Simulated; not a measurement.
## K2Mg2SbAs: complex band structure

Wanted: the relaxed cell of K2Mg2SbAs, its band edges and its decay constants. It is built by putting Sb for part of the As in the KMgAs structure of space group P4/nmm, with the volume rescaled by atomic radii. The parent structure comes from the Materials Project.

Program: an electronic-structure code. Level of theory: LDA DFT, plane waves, PAW files, in the first sound run; inputs show where later runs differ. Results are calculated unless marked as measured.

This is a report of a sequence of runs, with most program output left out.

The structure was built from a prototype and need not be the compound's stable phase.

### 1. The starting structure

Symmetry: P4mm, No. 99, tetragonal system. The conventional cell has a = 4.605 Å, b = 4.605 Å, c = 7.823 Å, α = 90.00°, β = 90.00°, γ = 90.00°. Nearest to K lie 4 As at 3.51 Å and 1 Sb at 3.53 Å and 4 Mg at 3.62 Å. Nearest to K lie 4 Sb at 3.51 Å and 1 As at 3.53 Å and 4 Mg at 3.62 Å. Nearest to Mg lie 2 Sb at 2.74 Å and 2 As at 2.74 Å and 4 Mg at 3.26 Å and 4 K at 3.62 Å. Nearest to Sb lie 4 Mg at 2.74 Å and 5 K at 3.51 to 3.53 Å. As has 4 Mg at 2.74 Å and 5 K at 3.51 to 3.53 Å nearest. It derives from KMgAs. Sb for part of the As in the KMgAs structure of space group P4/nmm. Farther neighbours are not listed.

### 2. Relaxing the new crystal

The substituted atoms don't fit the parent's cell, so cell and atoms relax together. A small smearing keeps the run stable in case the gap closes on the way.

input.yaml reads:

```yaml
crystal:
  lattice:
    - [4.6050666566, 0.0, 0.0]
    - [0.0, 4.6050666566, 0.0]
    - [0.0, 0.0, 7.8226371299]
  atoms:
    - { symbol: K, position: [0.0, 0.5, 0.35720564] }
    - { symbol: K, position: [0.5, 0.0, 0.64279436] }
    - { symbol: Mg, position: [0.0, 0.0, 0.0] }
    - { symbol: Mg, position: [0.5, 0.5, 0.0] }
    - { symbol: Sb, position: [0.0, 0.5, 0.80898436] }
    - { symbol: As, position: [0.5, 0.0, 0.19101564] }
kpoints:
  mp_grid: { grid: [6, 6, 4] }
scf:
  occupations: { method: gaussian, width: 0.03 }
hamiltonian:
  xc: lda
output:
  forces: true
  stress: true
relax:
  f_tol: 0.02
  max_steps: 60
  cell: {}
```

The run is started by

```sh
$ dft run input.yaml --threads 2 --pin off --max-ram 4096MiB --backend cpu --events-out ev --progress --plain --runs-dir out
```

The job ended after 31 s (2 threads of Arm Neoverse V2, shared host; peak memory 0.48 GiB).

Relaxation path:

```
step  energy less that of the first step (eV)  largest force component (eV/Å)  pressure (GPa)  volume (Å³)
   1                                   0.0000                          1.0334            0.44       165.89
   2                                  -0.0703                          0.6825           -0.67       166.27
   3                                  -0.1153                          0.0561           -0.19       165.27
   4                                  -0.1166                          0.0167           -0.02       164.51
  5*                                  -0.1165                          0.0167           -0.03       164.51
```

Relaxation steps marked * repeat the geometry before them on a plane-wave basis chosen anew for their cell, so energy and pressure can jump there.

Forces are held to the 8 operations that the run works with; a distortion that breaks them can't arise in this run.

```csv
"conventional cell, symmetrised",before,after,change
a (Å),4.605,4.587,-0.4 %
b (Å),4.605,4.587,-0.4 %
c (Å),7.823,7.820,-0.0 %
volume (Å³/atom),27.65,27.42,-0.8 %
```

The atoms that moved most (Å, as changes of fractional coordinates times the final cell):

```
atom     dx     dy      dz  length
 Sb5  0.000  0.000  -0.108   0.108
 Mg4  0.000  0.000   0.075   0.075
 Mg3  0.000  0.000   0.075   0.075
  K1  0.000  0.000  -0.053   0.053
 As6  0.000  0.000   0.035   0.035
  K2  0.000  0.000  -0.025   0.025
```

Final coordinates:

```xyz
6
Lattice="4.5865 0.0000 0.0000 0.0000 4.5865 0.0000 0.0000 0.0000 7.8202" Properties=species:S:1:pos:R:3 pbc="T T T"
K     0.0000    2.2933    2.7400
K     2.2933    0.0000    5.0020
Mg    0.0000    0.0000    0.0755
Mg    2.2933    2.2933    0.0755
Sb    0.0000    2.2933    6.2189
As    2.2933    0.0000    1.5287
```

This step gave:

```yaml
free_energy: -17909.2413 eV
fermi_energy: 6.567 eV
pressure: -0.02519 GPa
```

The largest force component on a free atom ends at 0.017 eV/Å.

### 3. Band edges

The energy window and the wavevectors of the next steps follow from the band edges, so these are searched first, off the mesh as well.

input.yaml reads:

```yaml
crystal:
  lattice:
    - [4.5865153941, 0.0, 0.0]
    - [0.0, 4.5865153941, 0.0]
    - [0.0, 0.0, 7.8202340887]
  atoms:
    - { symbol: K, position: [0.0, 0.5, 0.3503675637] }
    - { symbol: K, position: [0.5, 0.0, 0.639618722] }
    - { symbol: Mg, position: [0.0, 0.0, 0.0096523985] }
    - { symbol: Mg, position: [0.5, 0.5, 0.0096523985] }
    - { symbol: Sb, position: [0.0, 0.5, 0.7952271902] }
    - { symbol: As, position: [0.5, 0.0, 0.195481727] }
kpoints:
  mp_grid: { grid: [6, 6, 4] }
  band_path: { path: [VBM, CBM], npoints: 30 }
scf:
  occupations: { method: fixed }
hamiltonian:
  xc: lda
output:
  eigenvalues: true
  write_potential: true
  write_density: true
  volumetric_format: npy
```

Elapsed: 37 s, on 2 threads; peak memory 0.46 GiB.

Numbers from this step:

```
Fermi energy        : 6.013 eV
gap on the k-mesh   : 1.109 eV
gap on path         : 1.109 eV, by band count; negative where bands overlap
direct gap on path  : 1.146 eV
edge places on path : 0, 0.4017 1/A along the path
```

Electronic bands along the path, in eV, zero at the Fermi level (highest filled level under fixed occupations); v1 is the highest filled band, c1 the lowest empty one:

| point | v4 | v3 | v2 | v1 | c1 | c2 | c3 | c4 |
| --- | --- | --- | --- | --- | --- | --- | --- | --- |
| VBM | -1.43 | -1.43 | 0.00 | 0.00 | 1.84 | 2.10 | 2.40 | 3.03 |
| halfway | -1.42 | -1.08 | -0.02 | -0.02 | 1.64 | 1.67 | 2.31 | 2.82 |
| CBM | -1.40 | -0.59 | -0.04 | -0.04 | 1.11 | 1.52 | 1.92 | 3.28 |

The searched edges give 1.11 eV, as on the mesh.

### 4. Decaying states in the gap

This step: LDA DFT, plane waves, PAW files; complex bands by layer matching along the plane's normal.

The same crystal is laid in a cell whose first two vectors span the (100) plane (indices of the standard conventional cell, whose axes can be ordered otherwise than in the bulk input). At fixed energy and wavevector in the plane the solver finds all kz, real and complex. A few wavevectors are listed, (0, 0) and (0, -0.5) in units of the plane's reciprocal vectors; the slowest state needn't be among them.

input.yaml reads:

```yaml
crystal:
  lattice:
    - [4.586515394, 0.0, 0.0]
    - [0.0, 7.820234089, 0.0]
    - [0.0, 0.0, 4.586515394]
  atoms:
    - { symbol: K, position: [0.5, 0.3503675637, 0.0] }
    - { symbol: K, position: [0.0, 0.639618722, 0.5] }
    - { symbol: Mg, position: [0.0, 0.0096523985, 0.0] }
    - { symbol: Mg, position: [0.5, 0.0096523985, 0.5] }
    - { symbol: Sb, position: [0.5, 0.7952271902, 0.0] }
    - { symbol: As, position: [0.0, 0.195481727, 0.5] }
kpoints:
  mp_grid: { grid: [6, 4, 6] }
scf:
  occupations: { method: fixed }
hamiltonian:
  xc: lda
output:
  eigenvalues: true
  transmission:
    leads: [[0, 0]]
    kpoints: [[0.0, 0.0], [0.0, -0.5]]
    e_range: [-1.0, 2.11]
    de: 0.08
```

Elapsed: 65 s, on 2 threads; peak memory 0.93 GiB.

Numbers from this step:

- level to which the leads are filled: 0.5547 eV from the Fermi level
- decay constant at the filling level, zone centre: 0.09512 Å⁻¹
- decay constant at the filling level, slowest listed point: 0.0951 Å⁻¹

K parallel (0, 0); values up to 1.5 1/Å, a degenerate pair printed once or twice; energies at which all values exceed this have no row. Table of Im kz of the slowest decaying states by energy, zero at the highest filled level on the SCF mesh:

```csv
energy (eV),decay 1 (Å⁻¹),decay 2 (Å⁻¹),decay 3 (Å⁻¹),decay 4 (Å⁻¹)
-1.00,0.0980,0.578,0.798,0.840
-0.84,0.0981,0.109,0.539,0.778
-0.76,0.0914,0.147,0.517,0.768
-0.60,0.0290,0.163,0.467,0.747
-0.52,0.147,0.438,0.735,0.775
-0.36,0.0911,0.369,0.712,0.754
-0.28,0.163,0.332,0.700,0.743
-0.12,0.244,0.271,0.674,0.721
-0.04,0.252,0.269,0.661,0.710
0.12,0.0631,0.227,0.301,0.405
0.20,0.0747,0.218,0.312,0.525
0.36,0.0889,0.203,0.326,0.586
0.44,0.0929,0.196,0.331,0.569
0.60,0.0956,0.183,0.336,0.534
0.68,0.0944,0.176,0.337,0.515
0.84,0.0852,0.160,0.336,0.474
0.92,0.0759,0.152,0.334,0.452
1.08,0.0335,0.134,0.328,0.404
1.16,0.124,0.324,0.377,0.523
1.32,0.0976,0.313,0.317,0.494
1.40,0.0785,0.283,0.306,0.479
1.56,0.208,0.291,0.448,0.635
1.64,0.170,0.281,0.432,0.624
1.80,0.0967,0.260,0.399,0.602
1.88,0.0513,0.248,0.382,0.591
2.04,0.224,0.348,0.568,0.777
```

K parallel (0, 0). Re kz of states that move upwards against energy, zero at the highest filled level on the SCF mesh:

```csv
energy (eV),channel 1 (Å⁻¹),channel 2 (Å⁻¹),channel 3 (Å⁻¹)
-1.00,-0.627,-0.233,0.532
-0.84,-0.570,-0.201,-
-0.68,-0.507,-0.170,-
-0.60,-0.471,-0.154,-
-0.44,-0.363,-0.131,0.160
-0.28,-0.492,-0.0924,-
-0.12,-0.282,-0.0508,-
-0.04,-0.0548,-0.00947,-
0.04,-,-,-
0.12,-,-,-
0.28,-,-,-
0.44,-,-,-
0.60,-,-,-
0.76,-,-,-
0.92,-,-,-
1.00,-,-,-
1.16,0.0466,-,-
1.32,0.106,-,-
1.48,0.161,-,-
1.64,0.0879,0.229,-
1.72,0.119,0.269,-
1.88,0.170,0.358,-
2.04,0.0932,0.214,0.457
```

K parallel (0, -0.5); values up to 1.5 1/Å, a degenerate pair printed once or twice; energies at which all values exceed this have no row. The Im kz of the slowest decaying states by energy, zero at the highest filled level on the SCF mesh:

```csv
energy (eV),decay 1 (Å⁻¹),decay 2 (Å⁻¹),decay 3 (Å⁻¹),decay 4 (Å⁻¹)
-1.00,0.328,0.792,0.948,1.02
-0.84,0.0317,0.109,0.296,0.778
-0.76,0.00276,0.0222,0.138,0.285
-0.60,0.145,0.269,0.756,0.868
-0.52,0.106,0.123,0.263,0.749
-0.36,0.179,0.255,0.733,0.809
-0.28,0.201,0.252,0.725,0.786
-0.12,0.231,0.246,0.709,0.732
-0.04,0.242,0.243,0.698,0.701
0.12,0.0742,0.237,0.257,0.373
0.20,0.0934,0.233,0.262,0.509
0.36,0.119,0.226,0.268,0.549
0.44,0.128,0.223,0.270,0.563
0.60,0.142,0.214,0.269,0.584
0.68,0.147,0.210,0.267,0.592
0.84,0.154,0.200,0.261,0.596
0.92,0.156,0.194,0.257,0.585
1.08,0.158,0.183,0.245,0.560
1.16,0.156,0.177,0.237,0.546
1.32,0.146,0.169,0.219,0.514
1.40,0.138,0.166,0.207,0.495
1.56,0.114,0.159,0.178,0.446
1.64,0.0983,0.156,0.158,0.414
1.80,0.0454,0.0977,0.145,0.334
1.88,0.0605,0.137,0.282,0.452
2.04,0.0910,0.103,0.157,0.413
```

At the listed wavevectors the last open channel is at -0.04 eV and the next at +1.16 eV on the grid. At +0.52 eV, the grid energy nearest the filling level (the middle of the gap on the SCF mesh), the slowest state at the listed wavevectors decays with κ = 0.0951 Å⁻¹, its amplitude falling by e over 11 Å. Through 1 nm of this crystal that state's transmission falls by exp(−2 × 0.0951 Å⁻¹ × 10 Å) = 0.15.

### 5. Band edges at another level, cutoff 1950 eV

This step: LDA DFT, plane waves, JTH PAW files.

The edges again with JTH files, at the same atoms. Against that run the cutoff is 1950 eV against 420.

input.yaml reads:

```yaml
crystal:
  lattice:
    - [4.5865153941, 0.0, 0.0]
    - [0.0, 4.5865153941, 0.0]
    - [0.0, 0.0, 7.8202340887]
  atoms:
    - { symbol: K, position: [0.0, 0.5, 0.3503675637] }
    - { symbol: K, position: [0.5, 0.0, 0.639618722] }
    - { symbol: Mg, position: [0.0, 0.0, 0.0096523985] }
    - { symbol: Mg, position: [0.5, 0.5, 0.0096523985] }
    - { symbol: Sb, position: [0.0, 0.5, 0.7952271902] }
    - { symbol: As, position: [0.5, 0.0, 0.195481727] }
kpoints:
  mp_grid: { grid: [6, 6, 4] }
  band_path: { path: [VBM, CBM], npoints: 30 }
scf:
  occupations: { method: fixed }
hamiltonian:
  xc: lda
  pseudopotentials: { kind: paw, source: jth }
output:
  eigenvalues: true
```

Run time: 5.4 min. Hardware: 2 threads; peak memory 2.2 GiB.

This step gave:

```
free energy       : -17893.7941 eV
Fermi energy      : 6.274 eV
gap on the k-mesh : 1.110 eV
gap on path       : 1.110 eV, by band count; negative where bands overlap
```

The electronic bands at the labelled points (eV, zero at the Fermi level (highest filled level under fixed occupations); v1 is the highest filled band, c1 the lowest empty one):

```
  point     v4     v3     v2     v1    c1    c2    c3    c4
    VBM  -1.43  -1.43   0.00   0.00  1.85  2.10  2.41  3.03
halfway  -1.42  -1.08  -0.02  -0.02  1.65  1.67  2.31  2.82
    CBM  -1.40  -0.59  -0.04  -0.04  1.11  1.53  1.92  3.29
```

The searched edges give 1.11 eV, as on the mesh.

### 6. Complex bands at another level

This step: LDA DFT, plane waves, JTH PAW files; complex bands by layer matching along the plane's normal.

The complex bands at that level, over its own gap, at (0, 0) and (0, -0.5).

input.yaml reads:

```yaml
crystal:
  lattice:
    - [4.586515394, 0.0, 0.0]
    - [0.0, 7.820234089, 0.0]
    - [0.0, 0.0, 4.586515394]
  atoms:
    - { symbol: K, position: [0.5, 0.3503675637, 0.0] }
    - { symbol: K, position: [0.0, 0.639618722, 0.5] }
    - { symbol: Mg, position: [0.0, 0.0096523985, 0.0] }
    - { symbol: Mg, position: [0.5, 0.0096523985, 0.5] }
    - { symbol: Sb, position: [0.5, 0.7952271902, 0.0] }
    - { symbol: As, position: [0.0, 0.195481727, 0.5] }
kpoints:
  mp_grid: { grid: [6, 4, 6] }
scf:
  occupations: { method: fixed }
hamiltonian:
  xc: lda
  pseudopotentials: { kind: paw, source: jth }
output:
  eigenvalues: true
  transmission:
    leads: [[0, 0]]
    kpoints: [[0.0, 0.0], [0.0, -0.5]]
    e_range: [-1.0, 2.11]
    de: 0.08
```

It took 0.42 s on 2 threads; peak memory 0.3 GiB.

The input was rejected at the start.

The program's message: “Error: memory limit exceeded: the `transmission` phase of `transmission` needs 17.89 GiB against the run's memory maximum of 4.00 GiB; largest carriers: transmission 17.34 GiB, unmodelled-tail allowan …”

(Continued in part 2 of 2.)

[Logs are printed without paths, hosts, clocks, repeated set-up lines and the standing remarks that a program may print on its own settings, such as how far it seeks lower states.]

[Hosts, paths, dates, database ids (printed as entryN), source tags and the programs' standing remarks are cut or masked in the printed files.]
